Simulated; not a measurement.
**Electron–phonon scattering in SrCuNi in the AlB2 type**

Aim: how strongly do electrons couple to phonons in SrCuNi in the AlB2 type, and what resistivity does that give?

Method: DFT PBEsol, scalar-relativistic, plane waves, PAW; PAW set soft_1.

The structure was built from a prototype and need not be the compound's stable phase.

## 1. The structure

It takes space group P-6m2 (No. 187, hexagonal). Conventional cell: a = 4.426 Å, b = 4.426 Å, c = 4.648 Å, α = 90.00°, β = 90.00°, γ = 120.00°. Nearest to Sr lie 6 Cu at 3.45 Å and 6 Ni at 3.45 Å. Nearest to Cu lie 3 Ni at 2.56 Å and 6 Sr at 3.45 Å. Ni has 3 Cu at 2.56 Å and 6 Sr at 3.45 Å nearest. Farther neighbours are not listed.

As a file:

```cif
data_structure
_symmetry_space_group_name_H-M 'P-6m2'
_symmetry_Int_Tables_number 187
_cell_length_a 4.4262
_cell_length_b 4.4262
_cell_length_c 4.6475
_cell_angle_alpha 90.000
_cell_angle_beta 90.000
_cell_angle_gamma 120.000
_cell_volume 78.85
loop_
_atom_site_label
_atom_site_type_symbol
_atom_site_symmetry_multiplicity
_atom_site_Wyckoff_symbol
_atom_site_fract_x
_atom_site_fract_y
_atom_site_fract_z
_atom_site_occupancy
Sr1 Sr 1 a 0.00000 0.00000 0.00000 1
Cu1 Cu 1 d 0.33333 0.66667 0.50000 1
Ni1 Ni 1 f 0.66667 0.33333 0.50000 1
```

## 2. Rough relaxation

The start is far from rest, so a relaxation with loose thresholds does the first part.

File input.yaml:

```yaml
crystal:
  lattice:
    - [4.42624, 0.0, 0.0]
    - [-2.21312, 3.83323, 0.0]
    - [0.0, 0.0, 4.64755]
  atoms:
    - { symbol: Sr, position: [0.0, 0.0, 0.0] }
    - { symbol: Cu, position: [0.33333333, 0.66666667, 0.5] }
    - { symbol: Ni, position: [0.66666667, 0.33333333, 0.5] }
kpoints:
  mp_grid: { grid: [6, 6, 4] }
hamiltonian:
  xc: pbesol
  pseudopotentials: { kind: paw, paw: { folder: soft_1 }, xc_functional: pbe }
scf:
  occupations: { method: gaussian, width: 0.1 }
output:
  forces: true
  stress: true
  eigenvalues: true
relax:
  adjacent_minimum: "off"
  f_tol: 0.05
  max_steps: 80
  cell: { stress_tol: 0.5 }
```

Command:

```bash
$ dft run input.yaml --threads 4 --pin off --max-ram 12288MiB --backend cpu --events-out ev --progress --plain --runs-dir out
```

Numbers of over 12 decimals in the logs are rounded to 6 here.

What it wrote:

```text
The last accepted step is kept in <dir> (removed where the run ends without a failure and the disk answers)
Engine: dft, x86_64-unknown-linux-gnu
Pseudopotentials: kind: paw
Pseudopotential: Sr, paw, valence charge 10, recommended cutoff 420 eV (normal), soft_1/Sr.paw
Pseudopotential: Cu, paw, valence charge 19, recommended cutoff 420 eV (normal), soft_1/Cu.paw
Pseudopotential: Ni, paw, valence charge 18, recommended cutoff 420 eV (normal), soft_1/Ni.paw
Functional definition: PBEsol
  exchange = pbesol_x
  correlation = pbesol_c
Crystal: 3 atoms, lattice volume = 78.854 Å³
Basis set: ecut = 420 eV, 1545 PW (Γ), exchange–correlation on 60×60×64 points (8 copies of the dense FFT grid, shifted against one another)
Bands: 29, of which v1, the nominal top of the filled ones, is band 24 counted from 1 (23 counted from 0)
Symmetry: 12 space group operations
Space group: P-6m2 (ITA 187), of the structure as read, at distance tolerance 4.3e-5 Å
k-points: 21 of 144 (time reversal used)
Non-local potential: Sr, projectors of the file, l = 0: 3, l = 1: 2, l = 2: 2
Non-local potential: Cu, projectors of the file, l = 0: 3, l = 1: 2, l = 2: 3, l = 3: 1
Non-local potential: Ni, projectors of the file, l = 0: 3, l = 1: 2, l = 2: 3, l = 3: 1
PAW form: soft (Blöchl's): semilocal exchange-correlation on the pseudo side does not see the compensation charge
PAW frozen core: Sr, regenerated for the run's functional, and the local potential with it (the file was generated under x = pbe(κ = 0.804, μ = 0.219515), c = pbe(β = 0.066725))
PAW frozen core: Cu, regenerated for the run's functional, and the local potential with it (the file was generated under x = pbe(κ = 0.804, μ = 0.219515), c = pbe(β = 0.066725))
PAW frozen core: Ni, regenerated for the run's functional, and the local potential with it (the file was generated under x = pbe(κ = 0.804, μ = 0.219515), c = pbe(β = 0.066725))
PAW one-centre angular grid: Sr, 110 points (default); XC on 64 Gauss nodes
PAW one-centre angular grid: Cu, 590 points (default); XC on 64 Gauss nodes
PAW one-centre angular grid: Ni, 590 points (default); XC on 64 Gauss nodes
Initial density: superposition of atomic densities (chi_scale 0.1, normalization cell, long waves kept (reshape's long-wave potential 0.00 eV rms))
Initial wavefunctions: pseudopotential atomic-orbital guess
Functional: x = pbesol(κ = 0.804, μ = 0.123457), c = pbesol(β = 0.046)
SCF iter   1: F=—  HF=-15895.382225 eV  |F-HF|=—  |Δ(HF+E_count)|=         —  Δρ=6.43e-1  dr2=2.80e2  ethr=3.10e-3  ⟨swp⟩=7.6  Hψ=3200  notcnv=0
preconditioner: auto → Kerker (q_TF=auto, 2.503 Å⁻¹)  [metal: Δε(μ)=0.045 eV  Ē_g=7.633 eV  σ=0.100 eV  W_gap=0.24  n_scr=20 (ndim 8)  ℏωp=22.5 eV  f_vac=0.000  D(μ)=8.15/eV (n_scr^D=96)]
SCF iter   2: F=—  HF=-15887.225540 eV  |F-HF|=—  |Δ(HF+E_count)|=    8.16e0  Δρ=2.59e-1  dr2=4.65e1  ethr=3.10e-3  ⟨swp⟩=2.7  Hψ=1363  notcnv=0  defer=4
SCF iter   3: F=—  HF=-15885.514592 eV  |F-HF|=—  |Δ(HF+E_count)|=    1.71e0  Δρ=9.62e-2  dr2=7.12e0  ethr=3.10e-3  ⟨swp⟩=2.1  Hψ=1098  notcnv=0  defer=14
SCF iter   4: F=—  HF=-15885.342200 eV  |F-HF|=—  |Δ(HF+E_count)|=   1.72e-1  Δρ=4.51e-2  dr2=1.75e0  ethr=3.10e-3  ⟨swp⟩=2.1  Hψ=771  notcnv=0  defer=16
SCF iter   5: F=—  HF=-15885.152607 eV  |F-HF|=—  |Δ(HF+E_count)|=   1.90e-1  Δρ=7.99e-3  dr2=7.42e-2  ethr=3.10e-3  ⟨swp⟩=2.1  Hψ=861  notcnv=0  defer=19
SCF iter   6: F=—  HF=-15885.144524 eV  |F-HF|=—  |Δ(HF+E_count)|=   8.08e-3  Δρ=7.41e-3  dr2=5.50e-2  ethr=1.58e-4  ⟨swp⟩=1.9  Hψ=714  notcnv=0  defer=21
SCF iter   7: F=—  HF=-15885.139042 eV  |F-HF|=—  |Δ(HF+E_count)|=   5.48e-3  Δρ=5.76e-3  dr2=2.62e-2  ethr=1.17e-4  ⟨swp⟩=1.0  Hψ=588  notcnv=0  defer=21
SCF iter   8: F=—  HF=-15885.135622 eV  |F-HF|=—  |Δ(HF+E_count)|=   3.42e-3  Δρ=1.51e-3  dr2=1.73e-3  ethr=5.58e-5  ⟨swp⟩=1.8  Hψ=621  notcnv=0  defer=21
SCF iter   9: F=—  HF=-15885.135483 eV  |F-HF|=—  |Δ(HF+E_count)|=   1.38e-4  Δρ=4.34e-4  dr2=1.09e-4  ethr=3.68e-6  ⟨swp⟩=2.0  Hψ=793  notcnv=0  defer=21
SCF iter  10: F=—  HF=-15885.135462 eV  |F-HF|=—  |Δ(HF+E_count)|=   2.14e-5  Δρ=1.67e-4  dr2=1.83e-5  ethr=2.31e-7  ⟨swp⟩=2.2  Hψ=824  notcnv=0  defer=21
SCF iter  11: F=—  HF=-15885.135445 eV  |F-HF|=—  |Δ(HF+E_count)|=   1.70e-5  Δρ=5.31e-5  dr2=2.71e-6  ethr=3.89e-8  ⟨swp⟩=1.3  Hψ=629  notcnv=0  defer=21
SCF iter  12: F=—  HF=-15885.135445 eV  |F-HF|=—  |Δ(HF+E_count)|=   2.51e-7  Δρ=3.57e-5  dr2=8.08e-7  ethr=5.76e-9  ⟨swp⟩=2.0  Hψ=778  notcnv=0  defer=21
SCF iter  13: F=-15885.135445 eV  HF=-15885.135445 eV  |F-HF|=1.84e-8  |Δ(HF+E_count)|=   9.79e-8  Δρ=6.01e-6  dr2=2.85e-8  ethr=2.13e-10  ⟨swp⟩=10.7  Hψ=3221  notcnv=0
SCF 1 converged in 13 iterations: F = -15885.135445 eV  dr2 = 2.85e-8
  greatest PAW one-centre occupation: 1.001 electrons in one spin orbital (limit 2), on the Ni atom at site 2 (counted from 0), in its partial waves of l = 1
relax step   1: F+E_penalty+E_count = -15885.13544474 eV  Δ(F+E_penalty+E_count) = +0.000e0 eV  max|allowed force component| = 6.785e-17 eV/Å  Δτ_max = 0.0000 Å  P = -9.452 GPa  Ω = 78.854 Å³  (13 SCF iters, dr2 threshold 1.00e-7 eV, accepted)
Crystal: 3 atoms, lattice volume = 69.061 Å³
Basis set: ecut = 420 eV, 1341 PW (Γ), exchange–correlation on 60×60×64 points (8 copies of the dense FFT grid, shifted against one another)
Initial density: handed on by an earlier stage of this run
Initial wavefunctions: those handed on with the density
iter 1 solved again at ethr=2.92e-3 eV; its pass at ethr=3.10e-3 eV (dr2=1.37e0 eV) is discarded
SCF iter   1: F=—  HF=-15885.780808 eV  |F-HF|=—  |Δ(HF+E_count)|=         —  Δρ=4.97e-2  dr2=1.38e0  ethr=2.92e-3  ⟨swp⟩=1.0  Hψ=3068  notcnv=0
preconditioner: auto → Kerker (q_TF=auto, 2.559 Å⁻¹)  [metal: Δε(μ)=0.159 eV  Ē_g=7.987 eV  σ=0.100 eV  W_gap=0.49  n_scr=20 (ndim 8)  ℏωp=24.1 eV  f_vac=0.000  D(μ)=4.70/eV (n_scr^D=58)]
SCF iter   2: F=—  HF=-15885.658561 eV  |F-HF|=—  |Δ(HF+E_count)|=   1.22e-1  Δρ=1.37e-2  dr2=1.67e-1  ethr=2.92e-3  ⟨swp⟩=2.0  Hψ=681  notcnv=0
SCF iter   3: F=—  HF=-15885.635922 eV  |F-HF|=—  |Δ(HF+E_count)|=   2.26e-2  Δρ=6.01e-3  dr2=4.15e-2  ethr=3.55e-4  ⟨swp⟩=1.0  Hψ=777  notcnv=0
SCF iter   4: F=—  HF=-15885.631004 eV  |F-HF|=—  |Δ(HF+E_count)|=   4.92e-3  Δρ=1.58e-3  dr2=4.36e-3  ethr=8.84e-5  ⟨swp⟩=2.0  Hψ=711  notcnv=0  defer=2
SCF iter   5: F=—  HF=-15885.630697 eV  |F-HF|=—  |Δ(HF+E_count)|=   3.07e-4  Δρ=6.78e-4  dr2=2.83e-4  ethr=9.27e-6  ⟨swp⟩=2.0  Hψ=776  notcnv=0  defer=2
SCF iter   6: F=—  HF=-15885.630601 eV  |F-HF|=—  |Δ(HF+E_count)|=   9.57e-5  Δρ=2.19e-4  dr2=4.56e-5  ethr=6.01e-7  ⟨swp⟩=2.6  Hψ=1123  notcnv=0  defer=2
[...]
iter 1 solved again at ethr=3.09e-3 eV; its pass at ethr=3.10e-3 eV (dr2=1.45e0 eV) is discarded
SCF iter   1: F=—  HF=-15885.985486 eV  |F-HF|=—  |Δ(HF+E_count)|=         —  Δρ=5.53e-2  dr2=1.46e0  ethr=3.09e-3  ⟨swp⟩=1.0  Hψ=3273  notcnv=0
preconditioner: auto → Kerker (q_TF=auto, 2.620 Å⁻¹)  [metal: Δε(μ)=0.021 eV  Ē_g=8.374 eV  σ=0.100 eV  W_gap=0.12  n_scr=20 (ndim 8)  ℏωp=25.8 eV  f_vac=0.000  D(μ)=4.52/eV (n_scr^D=58)]
SCF iter   2: F=—  HF=-15885.849075 eV  |F-HF|=—  |Δ(HF+E_count)|=   1.36e-1  Δρ=1.51e-2  dr2=1.71e-1  ethr=3.09e-3  ⟨swp⟩=2.0  Hψ=698  notcnv=0
SCF iter   3: F=—  HF=-15885.824428 eV  |F-HF|=—  |Δ(HF+E_count)|=   2.46e-2  Δρ=6.60e-3  dr2=4.23e-2  ethr=3.63e-4  ⟨swp⟩=1.1  Hψ=779  notcnv=0
SCF iter   4: F=—  HF=-15885.819874 eV  |F-HF|=—  |Δ(HF+E_count)|=   4.55e-3  Δρ=1.90e-3  dr2=4.61e-3  ethr=8.99e-5  ⟨swp⟩=2.0  Hψ=713  notcnv=0  defer=3
SCF iter   5: F=—  HF=-15885.820022 eV  |F-HF|=—  |Δ(HF+E_count)|=   1.48e-4  Δρ=1.21e-3  dr2=6.90e-4  ethr=9.80e-6  ⟨swp⟩=2.0  Hψ=735  notcnv=0  defer=4
SCF iter   6: F=—  HF=-15885.819748 eV  |F-HF|=—  |Δ(HF+E_count)|=   2.74e-4  Δρ=2.49e-4  dr2=4.47e-5  ethr=1.47e-6  ⟨swp⟩=2.3  Hψ=989  notcnv=0  defer=4
SCF iter   7: F=—  HF=-15885.819745 eV  |F-HF|=—  |Δ(HF+E_count)|=   2.92e-6  Δρ=1.40e-4  dr2=1.04e-5  ethr=9.50e-8  ⟨swp⟩=2.0  Hψ=883  notcnv=0  defer=5
SCF iter   8: F=—  HF=-15885.819744 eV  |F-HF|=—  |Δ(HF+E_count)|=   1.34e-6  Δρ=3.48e-5  dr2=6.89e-7  ethr=2.21e-8  ⟨swp⟩=2.1  Hψ=911  notcnv=0  defer=6
SCF iter   9: F=—  HF=-15885.819744 eV  |F-HF|=—  |Δ(HF+E_count)|=   1.98e-8  Δρ=1.30e-5  dr2=9.03e-8  ethr=6.38e-10  ⟨swp⟩=10.2  Hψ=3125  notcnv=0
SCF iter  10: F=-15885.819744 eV  HF=-15885.819744 eV  |F-HF|=2.33e-8  |Δ(HF+E_count)|=   6.31e-8  Δρ=5.22e-6  dr2=1.80e-8  ethr=1.92e-10  ⟨swp⟩=4.7  Hψ=2249  notcnv=0
SCF 3 converged in 10 iterations: F = -15885.819744 eV  dr2 = 1.80e-8
relax step   3: F+E_penalty+E_count = -15885.81974381 eV  Δ(F+E_penalty+E_count) = -1.892e-1 eV  max|allowed force component| = 1.234e-17 eV/Å  Δτ_max = 0.0000 Å  P = +0.657 GPa  Ω = 59.948 Å³  energy of the carried Pulay correction = +3.445e-3 eV  (10 SCF iters, dr2 threshold 3.00e-7 eV, accepted)
[...]
relax step   4: F+E_penalty+E_count = -15885.82258059 eV  Δ(F+E_penalty+E_count) = -2.837e-3 eV  max|allowed force component| = 1.087e-16 eV/Å  Δτ_max = 0.0000 Å  P = -0.141 GPa  Ω = 60.479 Å³  energy of the carried Pulay correction = +3.329e-3 eV  (7 SCF iters, dr2 threshold 3.00e-7 eV, accepted)
Basis set: ecut = 420 eV, 1177 PW (Γ), exchange–correlation on 60×60×60 points (8 copies of the dense FFT grid, shifted against one another)
Initial wavefunctions: pseudopotential atomic-orbital guess (no wavefunctions were taken with the density)
iter 1 solved again at ethr=1.84e-5 eV; its pass at ethr=3.10e-3 eV (dr2=8.63e-3 eV) is discarded
SCF iter   1: F=—  HF=-15885.819227 eV  |F-HF|=—  |Δ(HF+E_count)|=         —  Δρ=3.40e-4  dr2=2.36e-5  ethr=1.84e-5  ⟨swp⟩=2.3  Hψ=4054  notcnv=0
eigensolver tolerance schedule: the retry pair's looser diagonalisation over-reported the residual by 364.83 of it (diagonalisation noise at an unbounded share of the residual, at the tolerance the schedule requests for it); recorded, not acted on — ethr = c·dr2/N_el stays at c = 1.0e-1
preconditioner: auto → Resta (q_TF=auto, 2.616 Å⁻¹)  ε∞=9.9  [insulator: Δε(μ)=0.199 eV  Ē_g=8.596 eV  σ=0.100 eV  W_gap=0.66  n_scr=20 (ndim 8)  ℏωp=25.7 eV  f_vac=0.000  D(μ)=2.90/eV (n_scr^D=20)  ε∞_Penn≈9.9]
SCF iter   2: F=—  HF=-15885.819290 eV  |F-HF|=—  |Δ(HF+E_count)|=   6.26e-5  Δρ=4.51e-4  dr2=6.98e-5  ethr=5.02e-8  ⟨swp⟩=3.1  Hψ=1392  notcnv=0
SCF iter   3: F=—  HF=-15885.819282 eV  |F-HF|=—  |Δ(HF+E_count)|=   7.35e-6  Δρ=2.09e-4  dr2=1.20e-5  ethr=5.02e-8  ⟨swp⟩=2.0  Hψ=1102  notcnv=0
SCF iter   4: F=—  HF=-15885.819259 eV  |F-HF|=—  |Δ(HF+E_count)|=   2.33e-5  Δρ=4.04e-5  dr2=7.36e-7  ethr=2.56e-8  ⟨swp⟩=2.0  Hψ=1102  notcnv=0
SCF iter   5: F=—  HF=-15885.819264 eV  |F-HF|=—  |Δ(HF+E_count)|=   4.65e-6  Δρ=1.42e-5  dr2=7.82e-8  ethr=1.57e-9  ⟨swp⟩=2.0  Hψ=736  notcnv=0
SCF iter   6: F=—  HF=-15885.819264 eV  |F-HF|=—  |Δ(HF+E_count)|=   7.05e-8  Δρ=5.53e-6  dr2=1.48e-8  ethr=1.66e-10  ⟨swp⟩=2.1  Hψ=876  notcnv=0
SCF iter   7: F=-15885.819264 eV  HF=-15885.819264 eV  |F-HF|=5.95e-10  |Δ(HF+E_count)|=  9.73e-10  Δρ=8.94e-7  dr2=7.47e-10  ethr=6.38e-12  ⟨swp⟩=4.0  Hψ=2463  notcnv=0
SCF 5 converged in 7 iterations: F = -15885.819264 eV  dr2 = 7.47e-10
relax step   5: F+E_penalty+E_count = -15885.81926357 eV  Δ(F+E_penalty+E_count) = +3.317e-3 eV  max|allowed force component| = 1.126e-16 eV/Å  Δτ_max = 0.0000 Å  P = -0.157 GPa  Ω = 60.479 Å³  stress off target by 1.80e-1 GPa  SCF on the basis re-selected at this cell (its energy is not comparable with the rows above)  (7 SCF iters)
basis re-selected at this cell: Δ(F+E_penalty+E_count) = +3.317e-3 eV, ΔP = -0.016 GPa vs the last step (what re-selecting the basis moved, of the pressure what is left beyond the Pulay correction that the steps carried, after the strain that the cell walked since its last selection, with what the two solves' SCF thresholds leave and, on support functions, any second-order correction that the steps lacked; it is no measure of the basis error at this ecutwfc). The dense FFT grid was sized anew with the basis: this SCF ran on 30×30×30 points, the steps before it on 30×30×32, so part of this shift can come from that change (see relax.cell in the input reference). [rest of the remark cut]
SCF converged after 7 iterations
Free energy (F): -15885.819264 eV
Harris-Foulkes:  -15885.819264 eV  (|F-HF|=5.95e-10)
Internal energy: -15885.804739 eV  (E = F + TS)
E sigma→0 (E₀):  -15885.812001 eV
Entropy (-TS):   -0.014524 eV (-4.841 meV/atom)
Fermi energy:    10.596166 eV
--- Per-component energies (eV) ---
  E_band       = -941.037514
  E_kinetic    = 840.259047
  E_local      = -10721.253549  (includes V_loc(G=0)·N_el)
  E_nonlocal   = 1016.088594
  E_hartree    = 4854.732208
  E_xc         = -353.098351
  E_vxc        = -387.771047  (∫ρ·V_xc dr)
  E_paw        = -6050.014058  (= ΣΔE_a)
  E_vpaw       = -1397.823675  (= ΣTr[D̂ρ^β])
  E_aug_tail   = 0.001675  (compensation charges beyond the density's cutoff)
  E_ewald      = -5473.058145
  E_core_change = 0.537840  (= ΣΔE_core)
  E_smearing   = -0.014524  (= −TS)
  E_closure    = -0.000000  (closes the sum)
  Σ components = -15885.819264   (vs F -15885.819264, Δ=0.00e0)
--- Forces (eV/Å), atoms counted from 1 ---
  atom   1  Sr     0.00000000    -0.00000000     0.00000000
  atom   2  Cu    -0.00000000     0.00000000     0.00000000
  atom   3  Ni     0.00000000    -0.00000000    -0.00000000
  max |Σ_I F_I| component: 2.31e-17 eV/Å
--- Stress (GPa, compression-positive) ---
       -0.179937       0.000000       0.000000
        0.000000      -0.179937      -0.000000
        0.000000      -0.000000      -0.111807
  P = ⅓ Tr σ = -0.1572 GPa (-1.572 kbar)
--- Band table (eV; the first three rows and the last of 21) ---
  k-point 0: bands = [... 20 lower, 9.4215, 9.7435, 9.7435, 13.0937, 13.1724, 13.1724, 13.6662, 16.7003, ... 1 higher]
  k-point 1: bands = [... 20 lower, 9.4472, 9.7526, 9.7526, 10.9041, 13.8154, 13.8154, 15.1394, 15.8250, ... 1 higher]
  k-point 2: bands = [... 20 lower, 9.0431, 9.7470, 9.7470, 9.9617, 14.9837, 14.9837, 15.3154, 15.3154, ... 1 higher]
  k-point 20: bands = [... 20 lower, 9.8569, 9.8759, 10.0497, 10.2713, 11.7457, 11.9605, 11.9811, 16.7516, ... 1 higher]
--- Relaxed structure (4 steps of the walk, 4 accepted, 1 SCFs on fresh bases) ---
  F+E_penalty+E_count = -15885.81926357 eV   max|allowed force component| = 1.126e-16 eV/Å   (the final SCF, on the basis selected at the relaxed cell)
  cell:  # Å, volume = 60.4791 Å³
    - [4.097778, 0, 1.4689113175006836e-17]
    - [-2.048889, 3.548780, -7.344556587503418e-18]
    - [1.5423574837236215e-17, 0, 4.158892]
  atoms:
    - { symbol: Sr, position: [0, 0, 0] }
    - { symbol: Cu, position: [0.333333, 0.666667, 0.5] }
    - { symbol: Ni, position: [0.666667, 0.333333, 0.5] }
```

The job ended after 6.7 s (4 threads of Intel Xeon 6975P-C (Granite Rapids), shared host; peak memory 0.5 GiB).

This run has no spin polarisation, although Ni can carry a moment.

Relaxation path:

```
step  energy less that of the first step (eV)  largest force component (eV/Å)  pressure (GPa)  volume (Å³)
   1                                   0.0000                          0.0000           -9.45        78.85
   2                                  -0.4951                          0.0000           -6.31        69.06
   3                                  -0.6843                          0.0000            0.66        59.95
   4                                  -0.6871                          0.0000           -0.14        60.48
  5*                                  -0.6838                          0.0000           -0.16        60.48
```

Relaxation steps marked * repeat the geometry before them on a plane-wave basis chosen anew for their cell, so energy and pressure can jump there.

Forces are held to the 12 operations that the run works with; a distortion that breaks them can't arise in this run.

```csv
"conventional cell, symmetrised",before,after,change
a (Å),4.426,4.098,-7.4 %
b (Å),4.426,4.098,-7.4 %
c (Å),4.648,4.159,-10.5 %
volume (Å³/atom),26.28,20.16,-23.3 %
```

Final coordinates:

```cif
data_structure
_symmetry_space_group_name_H-M 'P 1'
_symmetry_Int_Tables_number 1
_cell_length_a 4.0978
_cell_length_b 4.0978
_cell_length_c 4.1589
_cell_angle_alpha 90.000
_cell_angle_beta 90.000
_cell_angle_gamma 120.000
_cell_volume 60.48
loop_
_atom_site_label
_atom_site_type_symbol
_atom_site_fract_x
_atom_site_fract_y
_atom_site_fract_z
_atom_site_occupancy
Sr1 Sr 0.00000 0.00000 0.00000 1
Cu2 Cu 0.33333 0.66667 0.50000 1
Ni3 Ni 0.66667 0.33333 0.50000 1
```

This step gave:

* pressure: -0.1572 GPa
* volume per atom: 20.16 Å³/atom
* metallic on mesh: yes
* gap on the k-mesh: 0 eV

The largest force is now zero by symmetry and the largest stress component 0.18 GPa.

## 3. Relaxing cell and atoms

Lattice constant and positions set the bands and the force constants, so the cell is relaxed first.

input.yaml, the sections that differ from step 2:

```yaml
crystal:
  lattice:
    - [4.0977784765, 0.0, 0.0]
    - [-2.0488892383, 3.5487802598, 0.0]
    - [0.0, 0.0, 4.1588916542]
  atoms:
    - { symbol: Sr, position: [0.0, 0.0, 0.0] }
    - { symbol: Cu, position: [0.3333333333, 0.6666666667, 0.5] }
    - { symbol: Ni, position: [0.6666666667, 0.3333333333, 0.5] }
kpoints:
  mp_grid: { grid: [9, 9, 8] }
relax:
  adjacent_minimum: "off"
  f_tol: 0.005
  max_steps: 80
  cell: { stress_tol: 0.05 }
# hamiltonian, scf, output: as in step 2
```

What it wrote:

```text
[the first part of the log is left out]
  E_paw        = -6049.738434  (= ΣΔE_a)
  E_vpaw       = -1397.302720  (= ΣTr[D̂ρ^β])
  E_aug_tail   = 0.001807  (compensation charges beyond the density's cutoff)
  E_ewald      = -5447.177487
  E_core_change = 0.537840  (= ΣΔE_core)
  E_smearing   = -0.009520  (= −TS)
  E_closure    = -0.000000  (closes the sum)
  Σ components = -15885.835311   (vs F -15885.835311, Δ=0.00e0)
[...]
--- Stress (GPa, compression-positive) ---
       -0.003323      -0.000000       0.000000
       -0.000000      -0.003323       0.000000
        0.000000       0.000000      -0.006800
  P = ⅓ Tr σ = -0.0045 GPa (-0.045 kbar)
--- Band table (eV; the first three rows and the last of 60) ---
[...]
--- Relaxed structure (4 steps of the walk, 4 accepted, 1 SCFs on fresh bases) ---
[...]
cell:  # Å, volume = 60.5265 Å³
    - [4.070497, 2.867526819005161e-11, 0]
    - [-2.035248, 3.525153, -4.981629150965617e-19]
    - [0, -5.8380779828070415e-19, 4.218131]
  atoms:
    - { symbol: Sr, position: [0, 0, 0] }
    - { symbol: Cu, position: [0.333333, 0.666667, 0.5] }
    - { symbol: Ni, position: [0.666667, 0.333333, 0.5] }
```

Wall time 13 s (4 threads); peak memory 0.54 GiB; 47 s of CPU time.

The steps of the relaxation:

```
step  energy less that of the first step (eV)  largest force component (eV/Å)  pressure (GPa)  volume (Å³)
   1                                   0.0000                          0.0000           -0.22        60.48
   2                                  -0.0024                          0.0000           -0.29        60.69
   3                                  -0.0033                          0.0000            0.14        60.39
   4                                  -0.0033                          0.0000           -0.01        60.53
   5                                  -0.0032                          0.0000            0.00        60.53
```

The log counts 1 steps on a newly chosen plane-wave basis, not all of them marked here; energy and pressure can jump at such steps.

| conventional cell, symmetrised | before | after | change |
| --- | --- | --- | --- |
| a (Å) | 4.098 | 4.070 | -0.7 % |
| b (Å) | 4.098 | 4.070 | -0.7 % |
| c (Å) | 4.159 | 4.218 | +1.4 % |
| volume (Å³/atom) | 20.16 | 20.18 | +0.1 % |

Final coordinates:

```xyz
3
Lattice="4.0705 0.0000 0.0000 -2.0352 3.5252 0.0000 0.0000 0.0000 4.2181" Properties=species:S:1:pos:R:3 pbc="T T T"
Sr    0.0000    0.0000    0.0000
Cu    0.0000    2.3501    2.1091
Ni    2.0352    1.1751    2.1091
```

Numbers from this step:

* pressure: -0.004482 GPa
* volume per atom: 20.18 Å³/atom

The largest force is now zero by symmetry and the largest stress component 0.0068 GPa.

(Continued in part 2 of 4.)

[Logs are printed without paths, hosts, clocks, repeated set-up lines and the standing remarks that a program may print on its own settings, such as how far it seeks lower states.]

[Hosts, paths, dates, database ids (printed as entryN), source tags and the programs' standing remarks are cut or masked in the printed files.]
